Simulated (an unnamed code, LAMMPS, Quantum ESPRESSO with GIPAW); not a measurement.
# P6Al4Li2O22: from melt to NMR spectrum

Which local units give which NMR lines? A small periodic model is made and every site computed. The system is an aluminophosphate glass of 34 atoms, P6Al4Li2O22.

This is a report of a sequence of runs, with most program output left out.

## 1. A classical quench

A disordered network takes many picoseconds of dynamics to form, which is cheap only with a classical potential.

3 P2O5, 2 Al2O3 and 1 Li2O are placed at random in a cube, melted at 3000 K and cooled at 50 K/ps under a pair potential with partial charges, then annealed from 600 K and put through a short minimisation. The parameters are a working set for making starting structures, not a validated force field for this composition.

The input, glass.data:

```
glass

34 atoms
4 atom types

0 7.5944 xlo xhi
0 7.5944 ylo yhi
0 7.5944 zlo zhi

Masses

1 30.974 # P
2 26.982 # Al
3 6.940 # Li
4 15.999 # O

Atoms # charge

1 1 3.0000 1.3196 0.6083 4.1883
2 1 3.0000 2.8728 3.8541 2.3751
3 1 3.0000 0.7552 3.0148 5.3060
4 1 3.0000 1.8299 2.3874 7.5417
5 1 3.0000 3.5643 6.1299 2.5598
6 1 3.0000 4.2488 6.6925 5.4366
7 2 1.8000 2.1168 0.3023 1.4439
8 2 1.8000 5.8930 1.9537 6.0029
9 2 1.8000 4.1258 1.8701 4.6314
10 2 1.8000 1.8436 4.1717 3.9450
11 3 0.6000 0.7460 5.9791 4.0716
12 3 0.6000 0.0004 5.5473 1.8171
13 4 -1.2000 0.0860 7.0466 6.7565
14 4 -1.2000 4.9442 4.0732 7.2628
15 4 -1.2000 3.6875 1.0542 0.3319
16 4 -1.2000 5.8853 1.7001 1.0743
17 4 -1.2000 6.9579 0.9445 3.2880
18 4 -1.2000 5.1221 5.1713 1.4398
19 4 -1.2000 6.4574 5.0597 6.0925
20 4 -1.2000 1.7007 4.6441 6.0529
21 4 -1.2000 5.4444 2.9102 2.6744
22 4 -1.2000 5.2215 3.7714 4.4497
23 4 -1.2000 3.6056 6.5363 7.4141
24 4 -1.2000 2.4918 6.7928 5.1974
[... 7 lines left out ...]
32 4 -1.2000 0.8329 4.6842 7.5863
33 4 -1.2000 5.5534 7.3438 0.4007
34 4 -1.2000 0.4073 3.0731 3.1302
```

The input, in.glass:

```
units metal
atom_style charge
boundary p p p
read_data glass.data
pair_style hybrid/overlay coul/dsf 0.25 8.0 pedone 5.5
pair_coeff * * coul/dsf
pair_coeff 1 1 pedone 0 1 1 20 # P-P
pair_coeff 1 2 pedone 0 1 1 20 # P-Al
pair_coeff 1 3 pedone 0 1 1 20 # P-Li
pair_coeff 1 4 pedone 0.831326 2.585833 1.80079 1 # P-O
pair_coeff 2 2 pedone 0 1 1 20 # Al-Al
pair_coeff 2 3 pedone 0 1 1 20 # Al-Li
pair_coeff 2 4 pedone 0.361581 1.900442 2.164818 0.9 # Al-O
pair_coeff 3 3 pedone 0 1 1 20 # Li-Li
pair_coeff 3 4 pedone 0.001114 3.429506 2.68136 1 # Li-O
pair_coeff 4 4 pedone 0.042395 1.379316 3.618701 22 # O-O
neigh_modify every 1 delay 0 check yes one 4000
minimize 1e-6 1e-6 300 3000
reset_timestep 0
timestep 0.001
velocity all create 3000 129 mom yes rot yes
thermo_style custom step temp pe press vol density
thermo 5000
fix 1 all nvt temp 3000 3000 0.1
run 20000
unfix 1
timestep 0.002
thermo 2250
dump 1 all custom 5400 quench.dump id type xs ys zs
dump_modify 1 sort id
fix 2 all nvt temp 3000 300 0.1
run 27000
unfix 2
undump 1
thermo 2500
fix 3 all npt temp 600 300 0.1 iso 1.0 1.0 1.0
run 15000
unfix 3
fix 4 all box/relax iso 0.0
minimize 1e-10 1e-8 2000 20000
write_dump all custom final.dump id type xs ys zs modify sort id
```

The run is started by

```
$ lmp -in in.glass -log none -nocite
```

## 2. Relaxing the model

Shieldings move by ppm for hundredths of an ångström, so the atoms must first be relaxed by DFT. Cell and atoms are free.

This step: DFT, PBEsol, plane waves, PAW, scalar-relativistic, relaxation; PAW set soft_1 (unnamed code).

The input, input.yaml:

```yaml
crystal:
  lattice:
    - [7.5098333527, 0.0, 0.0]
    - [0.0, 7.5098333527, 0.0]
    - [0.0, 0.0, 7.5098333527]
  atoms:
    - { symbol: P, position: [0.219728, 0.968799, 0.726085] }
    - { symbol: P, position: [0.924044, 0.438064, 0.407751] }
    - { symbol: P, position: [0.583017, 0.57463, 0.602504] }
    - { symbol: P, position: [0.381158, 0.470619, 0.109928] }
    - { symbol: P, position: [0.947492, 0.78631, 0.21198] }
    - { symbol: P, position: [0.83243, 0.103723, 0.798092] }
    - { symbol: Al, position: [0.340883, 0.918255, 0.129502] }
    - { symbol: Al, position: [0.760741, 0.494746, 0.966256] }
[... 22 atom lines left out ...]
    - { symbol: O, position: [0.720817, 0.084555, 0.62822] }
    - { symbol: O, position: [0.483197, 0.030265, 0.267517] }
    - { symbol: O, position: [0.884773, 0.667606, 0.058226] }
    - { symbol: O, position: [0.887531, 0.311979, 0.259354] }
  symmetry: { detect: false }
kpoints:
  mp_grid: { grid: [2, 2, 2] }
scf:
  occupations: { method: fermi_dirac, width: 0.05 }
hamiltonian:
  xc: pbesol
  pseudopotentials: { kind: paw, paw: { folder: soft_1 }, xc_functional: pbe }
output:
  forces: true
  stress: true
relax:
  f_tol: 0.04
  max_steps: 160
  escape_saddle: false
  cell: { stress_tol: 0.4, fix: [] }
```

The run is started by

```
$ dft run input.yaml --threads 4 --pin off --max-ram 14336MiB --backend cpu --events-out ev --progress --plain --runs-dir out
```

Wall time 5.1 min (4 threads of Arm Neoverse V1, shared host); peak memory 1.4 GiB; 20 min of CPU time.

The steps of the relaxation (22 of 41):

```
step  energy less that of the first step (eV)  largest force component (eV/Å)  pressure (GPa)  volume (Å³)
   1                                   0.0000                          2.9347            1.29       423.54
   3                                  -1.8355                          0.6090            0.32       413.51
   5                                  -2.0984                          0.5022            0.02       413.28
   7                                  -2.2489                          0.3271           -0.22       409.11
   9                                  -2.3968                          0.3782            0.10       401.25
  11                                  -2.4836                          0.4760            0.19       395.75
  12                                  -2.4993                          0.3463           -0.02       398.22
  14                                  -2.5405                          0.1495            0.09       397.74
  16                                  -2.5544                          0.0782           -0.01       397.93
  18                                  -2.5645                          0.1401           -0.08       397.93
  20                                  -2.5678                          0.0930            0.05       397.55
  22                                  -2.5710                          0.0613           -0.05       397.18
  24                                  -2.5731                          0.0324           -0.04       396.84
  26                                  -2.5734                          0.3192           -0.20       392.97
  28                                  -2.5903                          0.1546            0.10       392.99
  30                                  -2.5997                          0.1216           -0.02       393.48
  31                                  -2.5986                          0.1161           -0.04       395.46
  33                                  -2.5974                          0.2621            0.18       395.91
  35                                  -2.6123                          0.0801           -0.06       396.85
  37                                  -2.6229                          0.0461            0.02       396.29
  39                                  -2.6240                          0.0452           -0.04       396.73
 41*                                  -2.6220                          0.0321           -0.09       396.58
```

Relaxation steps marked * repeat the geometry before them on a plane-wave basis chosen anew for their cell, so energy and pressure can jump there. Other such steps can lie between the rows shown. Relaxation steps 13, 26, 28, 33 were tried and not accepted.

```
     cell as run  before  after  change
           a (Å)   7.510  7.303  -2.7 %
           b (Å)   7.510  7.097  -5.5 %
           c (Å)   7.510  7.692  +2.4 %
           α (°)   90.00  95.69  +6.3 %
           β (°)   90.00  91.52  +1.7 %
           γ (°)   90.00  90.51  +0.6 %
volume (Å³/atom)   12.46  11.66  -6.4 %
```

The atoms that moved most (Å, as changes of fractional coordinates times the final cell):

```
atom      dx      dy      dz  length
 O20   0.516  -0.490  -0.191   0.737
 O14   0.506   0.231   0.405   0.688
Li11  -0.561  -0.168   0.259   0.641
Al10   0.228  -0.283  -0.394   0.536
 O22  -0.160  -0.290  -0.240   0.409
 Al9  -0.294  -0.067   0.262   0.400
 O17   0.271  -0.278   0.084   0.397
 O18   0.206   0.285  -0.160   0.387
```

Final coordinates:

```cif
data_structure
_symmetry_space_group_name_H-M 'P 1'
_symmetry_Int_Tables_number 1
_cell_length_a 7.3035
_cell_length_b 7.0969
_cell_length_c 7.6924
_cell_angle_alpha 95.685
_cell_angle_beta 91.519
_cell_angle_gamma 90.508
_cell_volume 396.58
loop_
_atom_site_label
_atom_site_type_symbol
_atom_site_fract_x
_atom_site_fract_y
_atom_site_fract_z
_atom_site_occupancy
P1 P 0.23144 0.95579 0.74021 1
P2 P 0.95261 0.45210 0.40726 1
P3 P 0.60480 0.55863 0.59774 1
P4 P 0.35950 0.46166 0.08294 1
P5 P 0.93359 0.79738 0.23052 1
P6 P 0.84487 0.11902 0.80046 1
Al7 Al 0.31966 0.91251 0.12721 1
Al8 Al 0.72815 0.50351 0.95917 1
Al9 Al 0.58246 0.95525 0.47040 1
Al10 Al 0.31837 0.24756 0.42769 1
Li11 Li 0.11596 0.51156 0.75260 1
Li12 Li 0.68937 0.15386 0.15607 1
O13 O 0.19199 0.75043 0.69849 1
O14 O 0.81776 0.52595 0.55896 1
O15 O 0.56222 0.38708 0.06923 1
O16 O 0.77618 0.90417 0.31658 1
O17 O 0.34137 0.05011 0.59613 1
O18 O 0.86172 0.33734 0.84000 1
O19 O 0.60911 0.61441 0.79358 1
O20 O 0.50331 0.37578 0.53996 1
O21 O 0.10565 0.36145 0.51149 1
O22 O 0.53592 0.71735 0.49727 1
O23 O 0.78843 0.02364 0.95435 1
O24 O 0.32743 0.00206 0.92207 1
O25 O 0.38682 0.67968 0.13383 1
O26 O 0.27909 0.36812 0.23639 1
O27 O 0.25036 0.41862 0.91817 1
O28 O 0.09230 0.93156 0.20380 1
O29 O 0.04688 0.07207 0.73712 1
O30 O 0.02383 0.65298 0.35685 1
O31 O 0.72457 0.07223 0.63509 1
O32 O 0.44931 0.05451 0.29704 1
O33 O 0.87662 0.67401 0.06445 1
O34 O 0.86065 0.33570 0.26057 1
```

## 3. Electric field gradients

Quadrupolar couplings follow from the ground-state density, with its shape near the nuclei restored by PAW, so they come from a single point.

This step: DFT, PBEsol, plane waves, PAW, scalar-relativistic, field gradients; PAW set soft_1, on the relaxed atoms.

The input, input.yaml:

```yaml
crystal:
  lattice:
    - [7.30268904, -0.03446195, -0.10022178]
    - [-0.03446195, 7.08731167, -0.36637267]
    - [-0.10022178, -0.36637267, 7.68303794]
  atoms:
    - { symbol: P, position: [0.23143792, 0.9557937, 0.74021012] }
    - { symbol: P, position: [0.95260608, 0.45210223, 0.40726243] }
[... 26 atom lines left out ...]
    - { symbol: O, position: [0.04687576, 0.07206694, 0.73712278] }
    - { symbol: O, position: [1.02382503, 0.65297778, 0.35685408] }
    - { symbol: O, position: [0.72457292, 0.07223412, 0.63508633] }
    - { symbol: O, position: [0.4493135, 0.05451234, 0.29703843] }
    - { symbol: O, position: [0.87661546, 0.67401057, 0.06445333] }
    - { symbol: O, position: [0.86064804, 0.33569821, 0.26057058] }
  symmetry: { detect: false }
kpoints:
  mp_grid: { grid: [2, 2, 2] }
scf:
  occupations: { method: fixed }
hamiltonian:
  xc: pbesol
  pseudopotentials:
    kind: paw
    frozen_core: stored
    paw: { folder: soft_1 }
    xc_functional: pbe
output:
  forces: true
  stress: true
  efg: { quadrupole_moments_barn: { Al: 0.1466, Li: -0.0401, O: -0.02558 } }
  write_density: true
  write_potential: true
  elf: true
  volumetric_format: npy
```

The job ended after 14 s (4 threads; peak memory 1.3 GiB).

The largest coupling is 9.6 MHz, on O29 (bridging P-O-P).

Valence density in the ac plane at fractional y = 0.932, with atoms of P and Al and O within 0.2 Å of it. It is the smooth field of the valence electrons, not physical close to the nuclei.

Values in e/Å³, 11 rows by 16 columns, each cell a mean:
```
0.0 0.0 0.1 0.3 1.3 2.4 1.1 0.2 0.0 0.0 0.1 0.5 1.2 1.0 0.3 0.1
0.1 0.1 0.2 0.5 1.2 1.5 0.7 0.1 0.0 0.0 0.1 0.2 0.4 0.4 0.2 0.1
0.3 0.4 0.5 0.4 0.4 0.5 0.2 0.1 0.0 0.0 0.0 0.1 0.1 0.1 0.1 0.1
0.2 0.3 0.4 0.5 0.6 0.6 0.3 0.1 0.0 0.1 0.1 0.2 0.2 0.1 0.1 0.1
0.0 0.1 0.1 0.2 0.4 0.6 0.4 0.2 0.1 0.1 0.2 0.3 0.2 0.1 0.0 0.0
0.0 0.0 0.0 0.1 0.1 0.2 0.2 0.2 0.1 0.1 0.1 0.2 0.2 0.1 0.0 0.0
0.1 0.1 0.0 0.0 0.0 0.1 0.1 0.2 0.2 0.1 0.3 1.0 2.0 1.2 0.3 0.1
0.6 1.1 0.8 0.2 0.1 0.2 0.4 0.6 0.4 0.2 0.4 2.1 5.4 3.2 0.8 0.3
2.5 6.2 4.1 0.8 0.2 0.2 0.3 0.4 0.2 0.1 0.1 0.4 0.9 0.7 0.4 0.6
0.9 2.1 1.4 0.4 0.1 0.1 0.1 0.1 0.1 0.0 0.0 0.1 0.1 0.1 0.1 0.2
0.1 0.1 0.1 0.2 0.4 0.5 0.3 0.1 0.0 0.0 0.0 0.2 0.4 0.3 0.1 0.1
```
Columns run along a (7.3 Å), rows up along c (7.7 Å). Atoms in or near the plane, at fractional coordinates: P at (0.23, 0.74), Al at (0.32, 0.13), Al at (0.58, 0.47), O at (0.78, 0.32), O at (0.09, 0.20).

Electrostatic potential energy in the ac plane at fractional y = 0.932, with atoms of P and Al and O within 0.2 Å of it. With pseudopotentials it is smooth inside the atoms' cores, unlike the true potential.

Ten even steps from '_' (-34 eV) to '@' (11 eV), each cell a mean:
```
@@@@@@@@%%##==++%%@@@@@@@@@@@@****@@@@@@
@@@@@@@@%%++::--%%@@@@@@@@@@@@####@@@@@@
@@@@%%####++--++%%@@@@@@@@@@@@@@@@@@@@@@
@@@@##==..::==##@@@@@@@@@@@@@@@@@@@@@@@@
@@%%**..____..**%%@@@@@@@@@@@@@@@@%%@@@@
@@%%++________**%%@@@@@@@@@@@@@@@@@@@@@@
@@%%**::____--##%%@@@@@@@@@@@@@@@@@@@@@@
@@@@%%**++++##%%@@@@%%%%%%%%@@@@@@@@@@@@
@@@@@@%%%%%%%%%%%%%%##****##%%@@@@@@@@@@
@@@@@@@@@@@@@@@@%%##++****++##@@@@@@@@@@
@@@@@@@@@@@@@@@@%%****@@@@++**%%@@@@@@@@
@@@@@@@@@@@@@@@@%%**++%%%%++**%%@@@@@@@@
@@@@@@@@@@@@@@@@%%##++++++++**==++%%@@@@
%%@@@@@@@@@@@@@@%%%%##****##::____++%%%%
##****%%@@%%%%%%%%%%%%%%%%%%::____==####
==____==%%##****##%%@@@@@@@@##====******
::____::**++**++**%%@@@@@@@@@@%%%%######
++....==++**@@%%++##%%@@@@@@@@@@@@%%%%%%
@@######++**@@%%++##%%@@@@@@@@@@@@@@@@@@
@@@@@@%%**++**++++%%@@@@@@@@@@@@@@@@@@@@
@@@@@@@@%%******##%%@@@@@@@@@@@@@@@@@@@@
```
Columns run along a (7.3 Å; values clipped at the 3rd and 97th percentile), rows up along c (7.7 Å). Atoms in or near the plane, at fractional coordinates: P at (0.23, 0.74), Al at (0.32, 0.13), Al at (0.58, 0.47), O at (0.78, 0.32), O at (0.09, 0.20).

## 4. The SCF step for GIPAW

gipaw.x reads the ground state of pw.x, so the SCF is repeated there with files that carry the core reconstruction and a tight threshold.

A patched development version of Quantum ESPRESSO. The PAW files were made with ld1.x from the pslibrary 1.0.0 recipes, with GIPAW reconstruction switched on.

The input, scf.in:

```
&control
  calculation = 'scf'
  prefix = 'x'
  outdir = './tmp/'
  pseudo_dir = './'
/
&system
  ibrav = 0
  nat = 34
  ntyp = 4
  ecutwfc = 50
  ecutrho = 330
  nbnd = 90
  nosym = .true.
/
&electrons
  conv_thr = 1.0d-09
  mixing_beta = 0.7
  electron_maxstep = 100
/
ATOMIC_SPECIES
  P 30.974 P.pbesol-n-kjpaw_psl.1.0.0-gipaw.UPF
  Al 26.982 Al.pbesol-n-kjpaw_psl.1.0.0-gipaw.UPF
  Li 6.940 Li.pbesol-sl-kjpaw_psl.1.0.0-gipaw.UPF
  O 15.999 O.pbesol-n-kjpaw_psl.1.0.0-gipaw.UPF
CELL_PARAMETERS angstrom
  7.30268904 -0.03446195 -0.10022178
  -0.03446195 7.08731167 -0.36637267
  -0.10022178 -0.36637267 7.68303794
ATOMIC_POSITIONS crystal
  P 0.23143792 0.95579370 0.74021012
  P 0.95260608 0.45210223 0.40726243
  P 0.60480097 0.55862859 0.59774408
  P 0.35949933 0.46166065 0.08294201
  P 0.93359420 0.79738264 0.23051890
  P 0.84486801 0.11901974 0.80046006
  Al 0.31965921 0.91251081 0.12720621
  Al 0.72815473 0.50350522 0.95917191
[... 22 atom lines left out ...]
  O 0.72457292 0.07223412 0.63508633
  O 0.44931350 0.05451234 0.29703843
  O 0.87661546 0.67401057 0.06445333
  O 0.86064804 0.33569821 0.26057058
K_POINTS automatic
  2 2 2 1 1 1
```

The run is started by

```
$ mpirun -np 4 pw.x -nk 2 -in scf.in > scf.out
```

## 5. Magnetic response

Linear response to a magnetic field of long wavelength gives the induced current, and from it the shielding tensor of every atom at once.

The input, nmr.in:

```
&inputgipaw
  job = 'nmr'
  prefix = 'x'
  tmp_dir = './tmp/'
  restart_mode = 'from_scratch'
  verbosity = 'low'
  q_gipaw = 0.01
  spline_ps = .true.
  conv_threshold = 1.0d-12
  use_nmr_macroscopic_shape = .false.
  pawproj(1) = .true.
  pawproj(2) = .true.
  pawproj(3) = .true.
  pawproj(4) = .true.
/
```

The run is started by

```
$ mpirun -np 4 gipaw.x -in nmr.in > nmr.out
```

This build of gipaw.x prints that it isn't audited and that its numbers are no references by themselves.

The f-sum rule, a check on cutoff and mesh, is missed by at most 0.036 electrons on its diagonal, or 0.001 an atom.

(Continued in part 2 of 2.)

[Logs are printed without paths, hosts, clocks, repeated set-up lines and the standing remarks that a program may print on its own settings, such as how far it seeks lower states.]

[Hosts, paths, dates, database ids (printed as entryN), source tags and the programs' standing remarks are cut or masked in the printed files.]

[Where a shifted k mesh is named, it is that of the shielding runs; field gradients and relaxations by the unnamed code can have run on the unshifted mesh.]

[This study's Quantum ESPRESSO runs used a patched development version (8.0dev).]
